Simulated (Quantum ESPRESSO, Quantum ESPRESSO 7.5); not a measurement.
# 1T-PtTe2, 1 layer, stepped through biaxial strain

Wanted: a table for 1T-PtTe2, 1 layer against biaxial strain, and what can be fitted to it.

Program: Quantum ESPRESSO 7.5. Level of theory: plane-wave DFT, PBE, GBRV ultrasoft pseudopotentials. Results are calculated unless marked as measured.

## Step 1: Starting point

The cell holds 3 atoms: 2 Te and 1 Pt. Cell: a = 4.020 Å, b = 4.020 Å, c = 17.448 Å, α = 90.0°, β = 90.0°, γ = 120.0°. It derives from PtTe2. Vacuum lies along c.

Set-up: Cell and atoms are first relaxed; each strained cell is then held and the atoms relax in it. A periodic run with 15 Å of vacuum in the starting cell gives the vacuum levels, and bands follow along a path.

Members -2, -1, 0, 1 and 2 took the same steps and show in the table alone.

## Step 2: Relaxing cell and ions of the reference

What the set-up leaves free in this member is relaxed.

Input file ref.relax.in:

```
&control
  prefix = 'ref.relax'
  outdir = './out'
  pseudo_dir = './pseudo'
  nstep = 80
  forc_conv_thr = 0.0004
  calculation = 'vc-relax'
  etot_conv_thr = 1e-06
/
&system
  ibrav = 0
  nat = 3
  ntyp = 2
  ecutwfc = 50
  ecutrho = 250
  occupations = 'smearing'
  smearing = 'fd'
  degauss = 0.004
/
&electrons
  conv_thr = 1e-09
  mixing_beta = 0.4
  electron_maxstep = 120
  mixing_mode = 'plain'
/
&ions
/
&cell
  cell_dofree = '2Dxy'
  press_conv_thr = 0.3
/
ATOMIC_SPECIES
  Te  127.6000  te_pbe_v1.uspp.F.UPF
  Pt  195.0840  pt_pbe_v1.4.uspp.F.UPF
CELL_PARAMETERS angstrom
  4.02000000000000 0.00000000000000 0.00000000000000
  -2.01000000000000 3.48142212321344 0.00000000000000
  0.00000000000000 0.00000000000000 17.44832677557552
ATOMIC_POSITIONS crystal
  Te  0.666666666700 0.333333333300 0.429840642972
  Pt  0.000000000000 0.000000000000 0.500000000000
  Te  0.333333333300 0.666666666700 0.570159357028
K_POINTS automatic
  12 12 1 0 0 0
```

On the command line:

```console
$ OMP_NUM_THREADS=1 mpirun -n 4 pw.x -nk 4 -in ref.relax.in > ref.relax.out
```

The log of the run:

```text
Program PWSCF v.7.5 starts
[citation notice left out]

     Parallel version (MPI & OpenMP), running on       4 processor cores
     Number of MPI processes:                 4
     Threads/MPI process:                     1

     MPI processes distributed on     1 nodes
[...]
Current dimensions of program PWSCF are:
     Max number of different atomic species (ntypx) = 10
     Max number of k-points (npk) =  40000
     Max angular momentum in pseudopotentials (lmaxx) =  4
     Message from routine setup:
     using ibrav=0 with symmetry is DISCOURAGED, use correct ibrav instead

     K-points division:     npool     =       4
     Subspace diagonalization in iterative solution of the eigenvalue problem:
     a serial algorithm will be used

     G-vector sticks info
     --------------------
     sticks:   dense  smooth     PW     G-vecs:    dense   smooth      PW
     Sum        1003     805    235               109971    78605   12291

     Using Slab Decomposition

     bravais-lattice index     =            0
     lattice parameter (alat)  =       7.5967  a.u.
     unit-cell volume          =    1647.9086 (a.u.)^3
     number of atoms/cell      =            3
     number of atomic types    =            2
     number of electrons       =        28.00
     number of Kohn-Sham states=           18
     kinetic-energy cutoff     =      50.0000  Ry
     charge density cutoff     =     250.0000  Ry
     scf convergence threshold =      1.0E-09
     mixing beta               =       0.4000
     number of iterations used =            8  plain     mixing
     energy convergence thresh.=      1.0E-06
     force convergence thresh. =      4.0E-04
     press convergence thresh. =      3.0E-01
     Exchange-correlation=  SLA  PW   PBX  PBC
                           (   1   4   3   4   0   0   0)
     nstep                     =           80

     celldm(1)=   7.596699  celldm(2)=   0.000000  celldm(3)=   0.000000
     celldm(4)=   0.000000  celldm(5)=   0.000000  celldm(6)=   0.000000

     crystal axes: (cart. coord. in units of alat)
               a(1) = (   1.000000   0.000000   0.000000 )
               a(2) = (  -0.500000   0.866025   0.000000 )
               a(3) = (   0.000000   0.000000   4.340380 )

     reciprocal axes: (cart. coord. in units 2 pi/alat)
               b(1) = (  1.000000  0.577350 -0.000000 )
               b(2) = (  0.000000  1.154701  0.000000 )
               b(3) = (  0.000000 -0.000000  0.230395 )

     PseudoPot. # 1 for Te read from file:
     ./pseudo/te_pbe_v1.uspp.F.UPF
     Pseudo is Ultrasoft + core correction, Zval =  6.0
     Generated by new atomic code, or converted to UPF format
     Using radial grid of  891 points,  5 beta functions with:
                l(1) =   0
                l(2) =   0
                l(3) =   1
                l(4) =   1
                l(5) =   2
     Q(r) pseudized with  6 coefficients,  rinner =    1.800   1.800   1.800
                                                       1.800   1.800

     PseudoPot. # 2 for Pt read from file:
     ./pseudo/pt_pbe_v1.4.uspp.F.UPF
     Pseudo is Ultrasoft + core correction, Zval = 16.0
     Generated by new atomic code, or converted to UPF format
     Using radial grid of  985 points,  6 beta functions with:
                l(1) =   0
                l(2) =   0
                l(3) =   1
                l(4) =   1
                l(5) =   2
                l(6) =   2
     Q(r) pseudized with  8 coefficients,  rinner =    1.300   1.300   1.300
                                                       1.300   1.300

     atomic species   valence    mass     pseudopotential
     Te                6.00   127.60000     Te( 1.00)
     Pt               16.00   195.08400     Pt( 1.00)

     12 Sym. Ops., with inversion, found

   Cartesian axes

     site n.     atom                  positions (alat units)
         1        Te     tau(   1) = (   0.5000000   0.2886751   1.8656716  )
         2        Pt     tau(   2) = (   0.0000000   0.0000000   2.1701899  )
         3        Te     tau(   3) = (  -0.0000000   0.5773503   2.4747082  )

     number of k points=    19  Fermi-Dirac smearing, width (Ry)=  0.0040
                       cart. coord. in units 2pi/alat
        k(    1) = (   0.0000000   0.0000000   0.0000000), wk =   0.0138889
        k(    2) = (   0.0000000   0.0962250   0.0000000), wk =   0.0833333
        k(    3) = (   0.0000000   0.1924501   0.0000000), wk =   0.0833333
        k(    4) = (   0.0000000   0.2886751   0.0000000), wk =   0.0833333
        k(    5) = (   0.0000000   0.3849002   0.0000000), wk =   0.0833333
        k(    6) = (   0.0000000   0.4811252   0.0000000), wk =   0.0833333
        k(    7) = (   0.0000000  -0.5773503   0.0000000), wk =   0.0416667
        k(    8) = (   0.0833333   0.1443376   0.0000000), wk =   0.0833333
        k(    9) = (   0.0833333   0.2405626   0.0000000), wk =   0.1666667
        k(   10) = (   0.0833333   0.3367877   0.0000000), wk =   0.1666667
[...]
k(   19) = (   0.3333333   0.5773503   0.0000000), wk =   0.0277778

     Dense  grid:   109971 G-vectors     FFT dimensions: (  40,  40, 180)

     Smooth grid:    78605 G-vectors     FFT dimensions: (  36,  36, 150)

     Estimated max dynamical RAM per process >     181.46 MB

     Estimated total dynamical RAM >     645.31 MB

     Initial potential from superposition of free atoms

     starting charge      27.4996, renormalised to      28.0000

     negative rho (up, down):  1.845E-01 0.000E+00
     Starting wfcs are   20 randomized atomic wfcs

     total cpu time spent up to now is        1.7 secs

     per-process dynamical memory:    85.9 Mb

     Self-consistent Calculation

     iteration #  1     ecut=    50.00 Ry     beta= 0.40
     Davidson diagonalization with overlap
     ethr =  1.00E-02,  avg # of iterations =  5.5

     negative rho (up, down):  1.732E-01 0.000E+00

     total cpu time spent up to now is        4.0 secs

     total energy              =    -263.06774031 Ry
     estimated scf accuracy    <       1.75948662 Ry

     iteration #  2     ecut=    50.00 Ry     beta= 0.40
[...]
negative rho (up, down):  1.754E-01 0.000E+00

[...]
total energy              =    -263.58407340 Ry
     estimated scf accuracy    <       1.19501087 Ry

     iteration #  3     ecut=    50.00 Ry     beta= 0.40
[...]
negative rho (up, down):  1.734E-01 0.000E+00

[...]
total energy              =    -263.72614937 Ry
[...]
enthalpy           old  =    -263.7517173129 Ry
     enthalpy           new  =    -263.7609089908 Ry

     CASE: enthalpy          _new < enthalpy          _old

     new trust radius        =       0.0727163928 bohr
     new conv_thr            =       0.0000000006 Ry

     new unit-cell volume =   1698.86791 a.u.^3 (   251.74625 Ang^3 )
     density =      2.97011 g/cm^3

CELL_PARAMETERS (angstrom)
   4.081683226  -0.000000000   0.000000000
  -2.040841613   3.534841364   0.000000000
   0.000000000   0.000000000  17.448326776

ATOMIC_POSITIONS (crystal)
Te               0.6666666667        0.3333333333        0.4220997404
Pt               0.0000000000        0.0000000000        0.5000000000
Te               0.3333333333        0.6666666667        0.5779002596

[...]
NEW-OLD atomic charge density approx. for the potential
     New effective cutoffs (rho, wfc):  249.21   49.98

     negative rho (up, down):  1.722E-01 0.000E+00

     total cpu time spent up to now is       69.0 secs

     per-process dynamical memory:    92.9 Mb

[...]
!    total energy              =    -263.76317071 Ry
[...]
Total force =     0.007893     Total SCF correction =     0.000013
[...]
number of bfgs steps    =   3
[...]
new trust radius        =       0.0153693305 bohr
[...]
!    total energy              =    -263.76331268 Ry
[...]
Total force =     0.003498     Total SCF correction =     0.000018
[...]
number of bfgs steps    =   4
[...]
new trust radius        =       0.0169062635 bohr
[...]
!    total energy              =    -263.76348051 Ry
[...]
Total force =     0.000094     Total SCF correction =     0.000010
[...]
number of bfgs steps    =   5
[...]
new trust radius        =       0.0253593953 bohr
[...]
!    total energy              =    -263.76373181 Ry
[...]
Total force =     0.003493     Total SCF correction =     0.000003
[...]
number of bfgs steps    =   6
[...]
new trust radius        =       0.0380390930 bohr
[...]
!    total energy              =    -263.76394953 Ry
[...]
Total force =     0.004367     Total SCF correction =     0.000005
[...]
number of bfgs steps    =   7
[...]
new trust radius        =       0.0189986335 bohr
[...]
!    total energy              =    -263.76401550 Ry
[...]
Total force =     0.002149     Total SCF correction =     0.000014
[...]
number of bfgs steps    =   8
[...]
new trust radius        =       0.0046538812 bohr
[...]
!    total energy              =    -263.76402591 Ry
[...]
Total force =     0.000371     Total SCF correction =     0.000003
[...]
number of bfgs steps    =   9
[...]
new trust radius        =       0.0017803328 bohr
[...]
Self-consistent Calculation

     iteration #  1     ecut=    50.00 Ry     beta= 0.40
     Davidson diagonalization with overlap
     ethr =  1.00E-06,  avg # of iterations =  2.0

     Threshold (ethr) on eigenvalues was too large:
     Diagonalizing with lowered threshold

     Davidson diagonalization with overlap
     ethr =  1.50E-09,  avg # of iterations =  4.1

     negative rho (up, down):  1.725E-01 0.000E+00

     total cpu time spent up to now is      209.9 secs

     total energy              =    -263.76402638 Ry
     estimated scf accuracy    <       0.00000010 Ry

[...]
iteration #  7     ecut=    50.00 Ry     beta= 0.40
[...]
negative rho (up, down):  1.725E-01 0.000E+00

[...]
End of self-consistent calculation

          k = 0.0000 0.0000 0.0000 (  9897 PWs)   bands (ev):

   -53.1984 -53.1984 -53.1402 -12.9208 -11.0181  -5.1605  -5.1530  -5.1530
    -3.4132  -3.4132  -2.0552  -0.8480  -0.2217  -0.2217   2.0785   2.0785
     3.5096   3.8652

          k = 0.0000 0.0959 0.0000 (  9879 PWs)   bands (ev):

   -53.1987 -53.1985 -53.1402 -12.8485 -11.0153  -5.1711  -5.1165  -5.0975
    -3.4775  -3.4463  -2.1976  -0.7362  -0.4613  -0.2821   1.5690   1.9717
     3.7022   4.1240

          k = 0.0000 0.1918 0.0000 (  9873 PWs)   bands (ev):

   -53.1994 -53.1986 -53.1400 -12.6384 -11.0103  -5.2007  -5.0183  -4.9228
    -3.7224  -3.5161  -2.5616  -0.9236  -0.5059  -0.4803   0.7622   1.8012
     4.0802   4.3824

          k = 0.0000 0.2876 0.0000 (  9845 PWs)   bands (ev):

   -53.2004 -53.1989 -53.1399 -12.3138 -11.0116  -5.2237  -4.8956  -4.7373
    -4.1497  -3.5467  -2.8534  -1.4170  -0.9194  -0.6456   0.5766   1.7354
     3.7012   4.5377

          k = 0.0000 0.3835 0.0000 (  9861 PWs)   bands (ev):

   -53.2014 -53.1991 -53.1397 -11.9212 -11.0325  -5.5024  -4.8037  -4.7548
    -4.1190  -3.4533  -2.9463  -2.0775  -1.4419  -1.1185   0.9694   1.7584
     3.1803   4.9636

          k = 0.0000 0.4794 0.0000 (  9826 PWs)   bands (ev):

   -53.2021 -53.1993 -53.1396 -11.5393 -11.0957  -6.0175  -4.7676  -4.5165
    -3.9567  -3.2217  -2.9021  -2.6601  -1.9516  -1.5529   1.3191   1.7995
     2.9393   4.8904

[...]
the Fermi energy is     0.1376 ev

!    total energy              =    -263.76402639 Ry
     estimated scf accuracy    <          3.8E-13 Ry
     smearing contrib. (-TS)   =      -0.00000613 Ry
     internal energy E=F+TS    =    -263.76402026 Ry

     The total energy is F=E-TS. E is the sum of the following terms:
     one-electron contribution =    -742.84690772 Ry
     hartree contribution      =     375.39939124 Ry
     xc contribution           =     -85.73480091 Ry
     ewald contribution        =     189.41829714 Ry

     convergence has been achieved in   7 iterations

     negative rho (up, down):  1.725E-01 0.000E+00

     Forces acting on atoms (cartesian axes, Ry/au):

     atom    1 type  1   force =    -0.00000000    0.00000000    0.00000723
     atom    2 type  2   force =     0.00000000    0.00000000    0.00000000
     atom    3 type  1   force =     0.00000000   -0.00000000   -0.00000723

     Total force =     0.000010     Total SCF correction =     0.000000

     Computing stress (Cartesian axis) and pressure

     negative rho (up, down):  1.725E-01 0.000E+00
          total   stress  (Ry/bohr**3)                   (kbar)     P=       -0.03
   0.00000008   0.00000000  -0.00000000            0.01        0.00       -0.00
   0.00000000   0.00000008  -0.00000000            0.00        0.01       -0.00
   0.00000000   0.00000000  -0.00000085            0.00        0.00       -0.13

     Energy error            =      4.8E-07 Ry
     Gradient error          =      7.2E-06 Ry/Bohr
     Cell gradient error     =      1.2E-02 kbar

     bfgs converged in  11 scf cycles and  10 bfgs steps
     (criteria: energy <  1.0E-06 Ry, force <  4.0E-04 Ry/Bohr, cell <  3.0E-01 kbar)

     End of BFGS Geometry Optimization

     Final enthalpy           =    -263.7640263859 Ry

     File ./out/ref.relax.bfgs deleted, as requested
Begin final coordinates
     new unit-cell volume =   1659.74086 a.u.^3 (   245.94822 Ang^3 )
     density =      3.04013 g/cm^3

CELL_PARAMETERS (angstrom)
   4.034406295  -0.000000000   0.000000000
  -2.017203148   3.493898341   0.000000000
   0.000000000   0.000000000  17.448326776

ATOMIC_POSITIONS (crystal)
Te               0.6666666667        0.3333333333        0.4198899155
Pt               0.0000000000       -0.0000000000        0.5000000000
Te               0.3333333333        0.6666666667        0.5801100845
End final coordinates

     XML data fi
```

Run time: 4.3 min. Hardware: 4 MPI ranks of Arm Neoverse V1, shared host; peak memory 0.77 GiB; 17 min of CPU time.

Relaxation path:

```csv
step,energy less that of the first step (eV),largest force (eV/Å),volume (Å³)
1,0.0000,2.2347,244.19
2,-0.2194,1.4149,247.22
3,-0.3444,0.6426,250.09
4,-0.3752,0.1435,251.75
5,-0.3771,0.0636,251.64
6,-0.3794,0.0017,251.03
7,-0.3828,0.0635,249.48
8,-0.3858,0.0794,247.17
9,-0.3867,0.0391,246.03
10,-0.3868,0.0067,245.88
11,-0.3869,0.0002,245.95
12,-0.3870,0.0002,245.95
```

```csv
cell as run,before,after,change
a (Å),4.020,4.034,+0.4 %
b (Å),4.020,4.034,+0.4 %
```

The atoms that moved most (Å, along periodic axes as changes of fractional coordinates times the final cell, across vacuum about the mean position):

```csv
atom,dx,dy,dz,length
Te1,0.000,0.000,-0.174,0.174
Te3,0.000,0.000,0.174,0.174
```

The relaxed structure:

```cif
data_structure
_symmetry_space_group_name_H-M 'P 1'
_symmetry_Int_Tables_number 1
_cell_length_a 4.0344
_cell_length_b 4.0344
_cell_length_c 17.4483
_cell_angle_alpha 90.000
_cell_angle_beta 90.000
_cell_angle_gamma 120.000
_cell_volume 245.95
loop_
_atom_site_label
_atom_site_type_symbol
_atom_site_fract_x
_atom_site_fract_y
_atom_site_fract_z
_atom_site_occupancy
Te1 Te 0.66667 0.33333 0.41989 1
Pt2 Pt 0.00000 0.00000 0.50000 1
Te3 Te 0.33333 0.66667 0.58011 1
```

 The last row is no step: it is a fresh SCF in the final cell with a new plane-wave basis, -0 meV from the row before.

This step gave:

```
free energy  : -3588.6925 eV
Fermi energy : 0.1375 eV
```

(Continued in part 2 of 6.)

[Logs are printed without paths, hosts, clocks, repeated set-up lines and the standing remarks that a program may print on its own settings, such as how far it seeks lower states.]

[Hosts, paths, dates, database ids (printed as entryN), source tags and the programs' standing remarks are cut or masked in the printed files.]

[Maps of the electrostatic potential energy from the unnamed code leave out the sawtooth potential of an applied field or a dipole correction, so their vacuum need not be flat; planar profiles and work functions include it.]
